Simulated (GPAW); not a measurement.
# How all numerical settings together moves the magnetism of 1 ML Fe on Re(0001), fcc site, 1 substrate layers, part 2 of 2

Wanted: the cheapest choice of all numerical settings together that holds the magnetic results of 1 ML Fe on Re(0001), fcc site, 1 substrate layers.

GPAW 26.7.0; PBE; plane waves with GPAW's PAW setups, scalar-relativistic.

So far, largest spin moment in the augmentation sphere (μB): step 2 (rung 1 (280 eV, mesh 6×6×1), start ferro +) 2.34; step 4 (rung 2 (380 eV, mesh 8×8×1), start ferro +) 2.42; step 5 (rung 2 (380 eV, mesh 8×4×1), start antiferro q=(0,1/2,0) +-) 2.43; step 6 (rung 3 (500 eV, mesh 10×10×1), start ferro +) 2.45; step 7 (rung 3 (500 eV, mesh 10×5×1), start antiferro q=(0,1/2,0) +-) 2.45.

### 8. Rung 4 (700 eV, mesh 14×14×1), start ferro +

order1.py reads:

```python
import json
import numpy as np
from ase import Atoms
from ase.parallel import paropen, parprint
from gpaw import GPAW

atoms = Atoms(['Re', 'Fe'],
    cell=[[2.7608, 0.0, 0.0],
         [-1.3804, 2.390923, 0.0],
         [0.0, 0.0, 16.105004]],
    scaled_positions=[[0.0, 0.0, 0.434648],
         [0.666667, 0.333333, 0.565352]],
    pbc=True,
    magmoms=[0.0, 2.8])
atoms.calc = GPAW(mode={'name': 'pw', 'ecut': 700},
    xc='PBE',
    kpts={'size': (14, 14, 1), 'gamma': True},
    occupations={'name': 'fermi-dirac', 'width': 0.05},
    convergence={'density': 0.0001, 'energy': 1e-05},
    maxiter=200,
    symmetry={'tolerance': 1e-4},
    txt='order1.txt')
e = atoms.get_potential_energy(force_consistent=True)
res = {'free_energy': e, 'energy_sigma0': atoms.get_potential_energy(), 'fermi_energy': atoms.calc.get_fermi_level()}
res['moments'] = atoms.get_magnetic_moments().tolist()
res['total'] = atoms.get_magnetic_moment()
parprint('site moments (muB):', np.round(res['moments'], 3))
parprint(f"total moment: {res['total']:.3f} muB")
parprint(f'free energy: {e:.6f} eV')
atoms.calc.write('order1.gpw')
with paropen('results.json', 'w') as f:
    json.dump(res, f)
```

The run is started by

```sh
$ OMP_NUM_THREADS=1 mpirun -n 2 gpaw python order1.py > order1.log
```

Numbers of over 12 decimals in the logs are rounded to 6 here.

What it wrote:

```text
site moments (muB): [-0.308  2.475]
total moment: 2.191 muB
free energy: -18.150437 eV

--- order1.txt ---
Input parameters:
  mode=PW(ecut=700),
  convergence={'density': 0.0001, 'energy': 1e-05},
  kpts=MonkhorstPack(size=(14, 14, 1), gamma=True),
  maxiter=200,
  occupations=Occupations(name='fermi-dirac', width=0.05),
  symmetry=Symmetry(tolerance=0.0001),
  xc=XC(name='PBE')

Diagonalizing LCAO Hamiltonian
[...]
|          6 |        -2.568 |     1.000 |        -1.509 |     1.000 |
|          7 |        -2.568 |     1.000 |        -1.509 |     1.000 |
[...]
|         15 |         2.002 |     0.000 |         1.956 |     0.000 |
|         16 |         4.085 |     0.000 |         4.112 |     0.000 |
|         17 |         4.419 |     0.000 |         4.533 |     0.000 |
|         18 |         6.097 |     0.000 |         6.161 |     0.000 |

No gap
No difference between direct/indirect transitions

[key lines of the parts left out:]
Free energy:     -18.150437
Converged in 17 steps
dipole moment: (-2.615899, -9.462527, 0.052905)  # |e|*Ang
Fermi level: -0.314
```

Run time: 67 s. Hardware: 2 MPI ranks of Arm Neoverse V1, shared host; peak memory 0.51 GiB; 2.2 min of CPU time.

This step gave:

* magnetization: 2.191 μB
* final state: ferromagnetic
* largest moment: 2.475 μB

The largest moment moves by +0.03 μB from rung 3, at 3.1 times its CPU time.

### 9. Rung 4 (700 eV, mesh 14×7×1), start antiferro q=(0,1/2,0) +-

order2.py reads:

```python
import json
import numpy as np
from ase import Atoms
from ase.parallel import paropen, parprint
from gpaw import GPAW

atoms = Atoms(['Re', 'Re', 'Fe', 'Fe'],
    cell=[[2.7608, 0.0, 0.0],
         [-2.7608, 4.781846, 0.0],
         [0.0, 0.0, 16.105004]],
    scaled_positions=[[0.0, 0.0, 0.434648],
         [0.0, 0.5, 0.434648],
         [0.666667, 0.1666665, 0.565352],
         [0.666667, 0.6666665, 0.565352]],
    pbc=True,
    magmoms=[0.0, 0.0, 2.8, -2.8])
atoms.calc = GPAW(mode={'name': 'pw', 'ecut': 700},
    xc='PBE',
    kpts={'size': (14, 7, 1), 'gamma': True},
    occupations={'name': 'fermi-dirac', 'width': 0.05},
    convergence={'density': 0.0001, 'energy': 1e-05},
    maxiter=200,
    symmetry={'tolerance': 1e-4},
    txt='order2.txt')
e = atoms.get_potential_energy(force_consistent=True)
res = {'free_energy': e, 'energy_sigma0': atoms.get_potential_energy(), 'fermi_energy': atoms.calc.get_fermi_level()}
res['moments'] = atoms.get_magnetic_moments().tolist()
res['total'] = atoms.get_magnetic_moment()
parprint('site moments (muB):', np.round(res['moments'], 3))
parprint(f"total moment: {res['total']:.3f} muB")
parprint(f'free energy: {e:.6f} eV')
atoms.calc.write('order2.gpw')
with paropen('results.json', 'w') as f:
    json.dump(res, f)
```

The run is started by

```sh
$ OMP_NUM_THREADS=1 mpirun -n 2 gpaw python order2.py > order2.log
```

What it wrote:

```text
site moments (muB): [ 0.042 -0.042  2.434 -2.434]
total moment: 0.000 muB
free energy: -36.583816 eV

--- order2.txt ---
Input parameters:
  mode=PW(ecut=700),
  convergence={'density': 0.0001, 'energy': 1e-05},
  kpts=MonkhorstPack(size=(14, 7, 1), gamma=True),
  maxiter=200,
  occupations=Occupations(name='fermi-dirac', width=0.05),
  symmetry=Symmetry(tolerance=0.0001),
  xc=XC(name='PBE')

[...]
|         15 |        -1.708 |     1.000 |        -1.708 |     1.000 |
[...]
|         25 |         1.171 |     0.000 |         1.171 |     0.000 |
|         26 |         1.667 |     0.000 |         1.667 |     0.000 |
|         27 |         1.784 |     0.000 |         1.783 |     0.000 |
|        ... |               |           |               |           |
|         29 |         3.122 |     0.000 |         3.122 |     0.000 |

No gap
No difference between direct/indirect transitions

[key lines of the parts left out:]
Free energy:     -36.583816
Converged in 21 steps
dipole moment: (-5.246868, -18.934823, 0.088082)  # |e|*Ang
Fermi level: -0.430
```

The job ended after 9.8 min (2 MPI ranks; peak memory 1.1 GiB; 20 min of CPU time).

Numbers from this step:

- magnetization: 0 μB
- final state: antiferromagnetic
- largest moment: 2.434 μB

This start lies -141.5 meV a seeded atom from the first, a change of -21.7 meV since rung 3; its largest moment is 2.43 μB.

### 10. Side by side

Ladder, by row:

```csv
rung,cutoff (eV),mesh,smearing (eV),state from the first start,state from the second start,second less first (meV a seeded atom),"moment, first (μB)","moment, second (μB)",CPU time (s)
1,280,6x6x1,0.2,ferromagnetic,antiferromagnetic,-104.1,2.336,2.402,84.43
2,380,8x8x1,0.15,ferromagnetic,antiferromagnetic,-103.6,2.417,2.429,206.2
3,500,10x10x1,0.1,ferromagnetic,antiferromagnetic,-119.8,2.449,2.452,335
4,700,14x14x1,0.05,ferromagnetic,antiferromagnetic,-141.5,2.475,2.434,1313
```

### 11. Summary of results

| Property | Result |
| --- | --- |
| range of the moment in the table, second start | 2.40 to 2.45 μB |
| range of CPU time | 84 s to 22 min |
| range of the energy difference | -141 to -104 meV a seeded atom |

**Reading.** Only the last rung can serve as the reference, and the rung before it is still 22 meV away, so convergence is not shown. The second start ends lower on every rung of the table; whether functional and cell give the true order is another question. The largest step comes last, so convergence is not shown.

[Logs and program files are shortened in this print: banners, set-up blocks, solver, clock and traceback lines can be left out without a mark of their own.]

[Logs are printed without paths, hosts, clocks, repeated set-up lines and the standing remarks that a program may print on its own settings, such as how far it seeks lower states.]

[Hosts, paths, dates, database ids (printed as entryN), source tags and the programs' standing remarks are cut or masked in the printed files.]

[Where a cell is said to come from a database of computed structures, the database is the Materials Project.]
